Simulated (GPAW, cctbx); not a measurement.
# Ca3PbS3O: deformation density and structure factors from DFT

Question: by how much does bonding change the X-ray structure factors of Ca3PbS3O, how firmly does DFT give the change, and what does a routine refinement make of it?

The start was made by putting kin elements into a known structure type; the compound need not exist, or be stable, in this form. All numbers below are calculated.

## Step 1: Relax the structure

The density hangs on the geometry, so cell and atoms are relaxed first, with the symmetry held. The cutoff is set higher than for the density because stress converges slowly with plane waves.

Settings: GPAW 26.7.0, PBE, 900 eV, 4×3×2 k-points (along the axes of the calculation cell), Fermi–Dirac width 0.05 eV, BFGS to 0.03 eV/Å.

```text
cell
1.0
     3.973000000    0.000000000    0.000000000
     0.000000000    5.754000000    0.000000000
     0.000000000    0.000000000    8.028000000
Pb Ca S O
1 3 3 1
Direct
0.000000000 0.000000000 0.000000000
0.500000000 0.500000000 0.764700000
0.000000000 0.000000000 0.500000000
0.500000000 0.500000000 0.235300000
0.500000000 0.000000000 0.216100000
0.500000000 0.000000000 0.783900000
0.000000000 0.500000000 0.500000000
0.000000000 0.500000000 0.000000000
```

```console
$ OMP_NUM_THREADS=1 mpirun -n 4 gpaw python run.py > gpaw.log
```

```text
BFGS:    0      -40.482650        3.333859
BFGS:    1      -40.810599        2.817341
BFGS:    2      -41.496139        1.294983
BFGS:    3      -41.692230        0.397986
...
BFGS:   14      -41.738476        0.037759
BFGS:   15      -41.738554        0.034338
BFGS:   16      -41.738708        0.026837
cell  3.9539 5.5841 8.0383  90.00 90.00 90.00
volume 177.477 A^3, largest force 0.024 eV/A, largest stress 0.19 GPa
```

After 16 steps the volume has changed by -3.3 % and the energy by -1.256 eV; the largest stress left is 0.19 GPa. It took 6.4 min on 4 cores of Arm Neoverse V2 (shared host), peak memory 1.9 GiB.

Relaxed structure: Pmmm (no. 47), a = 3.9539 Å, b = 5.5841 Å, c = 8.0383 Å, α = 90.00°, β = 90.00°, γ = 90.00°.

| atom | mult. | x | y | z |
| --- | --- | --- | --- | --- |
| Pb1 | 1 | 0 | 0 | 0 |
| Ca1 | 2 | 1/2 | 1/2 | 0.7764 |
| Ca2 | 1 | 0 | 0 | 1/2 |
| S1 | 2 | 1/2 | 0 | 0.2585 |
| S2 | 1 | 0 | 1/2 | 1/2 |
| O1 | 1 | 0 | 1/2 | 0 |

## Step 2: The all-electron density

X-rays see the whole electron density, so the PAW density is rebuilt with its core regions. Subtracting spherical free atoms from the same code cancels the cores and leaves the deformation density Δρ, the part due to bonding.

Settings: PBE, 550 eV, 5×4×3 k-points (along the axes of the calculation cell), Fermi–Dirac width 0.05 eV; primitive cell of 8 atoms.

```console
$ OMP_NUM_THREADS=1 mpirun -n 4 gpaw python run.py > gpaw.log
```

```text
|iter:   1|       0s |  -43.808816 | +0.28 |       |
|iter:   2|       2s |  -43.271676 | -0.71 | -1.07 |
|iter:   3|       3s |  -41.442259 | -0.68 | -1.12 |
...
|iter:  12|      16s |  -41.505645c| -6.58 | -5.26c|
|iter:  13|      18s |  -41.505646c| -7.14 | -5.61c|
|iter:  14|      19s |  -41.505646c| -7.52c| -5.94c|
```

```text
grid (48, 64, 90)  electrons 198.000  moved by bonding 2.021 e
deformation density beyond 0.5 A of the nuclei: max 0.164, min -0.041 e/A^3
atom        x       y       z   Voronoi charge  moment
Pb1    0.0000  0.0000  0.0000      0.468       0.00
Ca2    0.5000  0.5000  0.7764      0.280       0.00
Ca3    0.0000  0.0000  0.5000      0.198       0.00
Ca4    0.5000  0.5000  0.2236      0.280       0.00
S 5    0.5000  0.0000  0.2585     -0.271       0.00
S 6    0.5000  0.0000  0.7415     -0.271       0.00
S 7    0.0000  0.5000  0.5000     -0.296       0.00
O 8    0.0000  0.5000  0.0000     -0.388       0.00
mean inner potential of superposed free atoms 15.841 V
total magnetic moment 0.000 muB
```

Deformation density in a plane through the shortest contact of the Ca atom at the origin, in 0.01 e/Å³ (clipped at ±99); x from -1.6 to 4.3 Å, y from 2.4 down to -2.4 Å:

```text
  1   8  15   .   .  13   7   1   1   5   .   .   4   0   1   4
 -1   3   9  13  13  10   3  -1  -2   1   6   4  -1  -2  -1   1
 -2   0   2   6   6   2  -1  -3  -3  -2   0   0  -2  -3  -2  -2
 -2  -2  -1   0   1  -1  -3  -3  -2   0   2   3   2  -1  -1  -3
 -1  -3  -2   0   3   1  -2  -3   0   4  10  11   9   2  -1  -3
  1  -1   0   4   .   3   1   0   3  10  14   .  16   9   2  -1
  3   0   3   .   .   .   5   1   4  12   .   .   .  11   3   1
  3   0   0   3   .   2   1  -1   3  10  16   .  15   9   2  -1
  1  -1  -2   0   3   1  -2  -2   0   4   9  11   9   4  -1  -3
  0  -2  -2  -1   0   0  -2  -2  -1   0   2   3   2   0  -3  -3
 -1  -1   0   2   3   2   0  -2  -2  -3  -1   0   0  -2  -3  -3
 -1   0   2   4   5   5   3   1  -2  -2  -1   5   6   1  -2  -1
 -1   2   4   2  -1   1   4   3   0   0   5   .   .   6   0   1
```

Atoms in or within 0.15 Å of the plane: Ca (0.0, 0.0), O (2.7, 0.0) Å. Dots mark points within about 0.45 Å of a nucleus; large values next to them are atomic features.

O gains most (-0.39 e) and Pb loses most (+0.47 e), in averages over each element's sites; O is the most electronegative element, but the order of the others doesn't follow electronegativity. Such charges fall far short of formal ones, since overlapping free atoms already put density on their neighbours. Along the shortest contact from the Ca atom at the map's origin, Ca–O at 2.67 Å, Δρ is +0.02 e/Å³ at the midpoint and highest, +0.15, 2.10 Å from Ca (points within 0.5 Å of a nucleus left out): little piles up between the atoms, as in an ionic contact (the run has a band gap). At the midpoints of other shortest contacts it is +0.03 (Ca–S, 2.77 Å), -0.01 (Pb–O, 2.79 Å) and +0.02 (Pb–S, 2.87 Å) e/Å³. Point values carry grid noise of about 0.01 e/Å³. The run needed 14 iterations, 26 s.

## Step 3: Structure factors

The Fourier components of Δρ, added to those of the free atoms, give the static X-ray structure factors; the Mott–Bethe relation turns them into the Fourier components V of the potential that fast electrons feel.

```text
static structure factors of the conventional cell: F in electrons, V (Mott-Bethe) in volts
   h  k  l      d  |F| table  |F| free   |F| DFT   change   |V| free  |V| DFT  change %
   0  0  1  8.0383    58.458    58.348    58.154   -0.194     0.928    1.252     34.9
   0  1  0  5.5841    67.774    67.656    67.421   -0.235     1.888    2.077     10.0
   0  1  1  4.5861    59.569    59.456    59.151   -0.305     1.205    1.371     13.7
   0  0  2  4.0191    54.647    54.503    54.543    0.041     0.779    0.762     -2.2
   1  0  0  3.9539    52.624    52.477    52.513    0.037     0.615    0.600     -2.4
   1  0  1  3.5479    48.224    48.085    48.070   -0.015     0.329    0.333      1.5
   0  1  2  3.2621    74.833    74.831    73.975   -0.856     2.518    2.754      9.3
   1  1  0  3.2269    76.300    76.297    75.467   -0.830     2.609    2.833      8.6
   1  1  1  2.9946    69.212    69.221    68.985   -0.236     2.108    2.163      2.6
   1  0  2  2.8186   155.657   155.645   156.843    1.197     8.204    7.958     -3.0
   0  2  0  2.7921   156.966   156.956   158.062    1.107     8.263    8.041     -2.7
   0  0  3  2.6794    39.967    39.876    39.925    0.048     0.021    0.012    -42.3
   0  2  1  2.6375    53.809    53.715    53.930    0.215     0.932    0.894     -4.2
   1  1  2  2.5162    62.241    62.267    62.098   -0.169     1.592    1.620      1.7
```

The largest X-ray change is +1.20 e on 102, 0.8 % of |F|. For electrons V goes as (Z − F)/g², so a change of F counts against Z − F, which is small at low angle and wherever the atoms' terms cancel: |V| of 001 moves by +34.9 % (0.93 to 1.25 V) against -0.3 % in |F|. The tabulated Hartree–Fock atoms differ from the free DFT atoms by up to 0.15 e, so the choice of reference atom matters too.

## Step 4: How cheap can the run be?

Cutoff and k-mesh: one is changed at a time, to find what the result needs.

| run | ΔF 102 (e) | ΔF 020 (e) | ΔF 012 (e) | q(O) (e) | moved (e) | time |
| --- | --- | --- | --- | --- | --- | --- |
| 550 eV 5×4×3 | +1.197 | +1.107 | -0.856 | -0.388 | 2.021 | 26 s |
| 250 eV 5×4×3 | +1.034 | +0.934 | -0.752 | -0.359 | 2.210 | 10 s |
| 350 eV 5×4×3 | +1.160 | +1.067 | -0.831 | -0.379 | 2.064 | 15 s |
| 750 eV 5×4×3 | +1.198 | +1.108 | -0.857 | -0.391 | 2.027 | 38 s |
| 550 eV 2×2×1 | +1.271 | +1.171 | -0.892 | -0.417 | 2.105 | 11 s |
| 550 eV 3×2×2 | +1.201 | +1.148 | -0.878 | -0.403 | 2.045 | 15 s |

Within 0.02 e of the base on all three: 750 eV 5×4×3. The largest error, 0.173 e, comes with 250 eV 5×4×3. Times are from shared hosts.

## Step 5: Refining ordinary atoms against data with bonding

Routine crystallography fits spherical atoms. To see the bias, intensities are simulated from tabulated atoms plus the DFT change ΔF, so that bonding alone can misfit (11628 reflections of the full sphere, merged to the counts below, to 0.4 Å, 0.5 % proportional noise plus counting noise, assumed isotropic U as listed, Δρ smeared by the mean U) and refined with cctbx over different ranges.

```csv
range,data,R1,GooF,U Pb1 (true 0.0029),U Ca1 (true 0.0049),U Ca2 (true 0.0049),U S1 (true 0.0053),largest shift (Å),"Δρ max, min (e/Å³)"
all data,1705,0.0039,1.01,0.0029,0.0049,0.0049,0.0053,0.0002,"0.44, -0.38"
"low resolution, d > 0.84",217,0.0025,1.13,0.0029,0.0050,0.0050,0.0052,0.0001,"0.14, -0.14"
"high order, d < 0.75",1412,0.0044,0.99,0.0029,0.0049,0.0049,0.0053,0.0002,"0.44, -0.33"
"occupancies free, d > 0.7",352,0.0028,1.10,0.0029,0.0049,0.0050,0.0054,0.0002,"0.21, -0.18"
```

With all data GooF is 1.01, so at this noise the bonding hardly shows; the top residual peak lies 1.22 Å from S and 2.35 Å from Ca. No U is off by more than 3 s.u. at low resolution. With Pb1 held at 1 and the scale free, the other occupancies refine to Ca1 0.998(0.002), Ca2 1.000(0.002), S1 1.002(0.002) and S2 1.002(0.003), within three s.u. of full.

## Step 6: Answer

Bonding moves 2.02 e in the primitive cell of Ca3PbS3O and changes the structure factors of the conventional cell in the table above by at most 1.20 e (102, 0.8 %), and among reflections above 2 % of the strongest by up to 1.1 % (012). The shortest bond, Ca–O, has Δρ = +0.02 e/Å³ at its midpoint, which with the charge transfer marks a mainly ionic contact. Within 0.02 e of the base on all three: 750 eV 5×4×3. The largest error, 0.173 e, comes with 250 eV 5×4×3. With all data GooF is 1.01, so at this noise the bonding hardly shows. Limits: static density, frozen cores, no spin–orbit coupling.

[Outputs are excerpts: Python notices, other lines and further rows are left out; steps that failed or that the build refused (PBEsol, TPSS) are not shown.]

[Logs are printed without paths, hosts, clocks, repeated set-up lines and the standing remarks that a program may print on its own settings, such as how far it seeks lower states.]
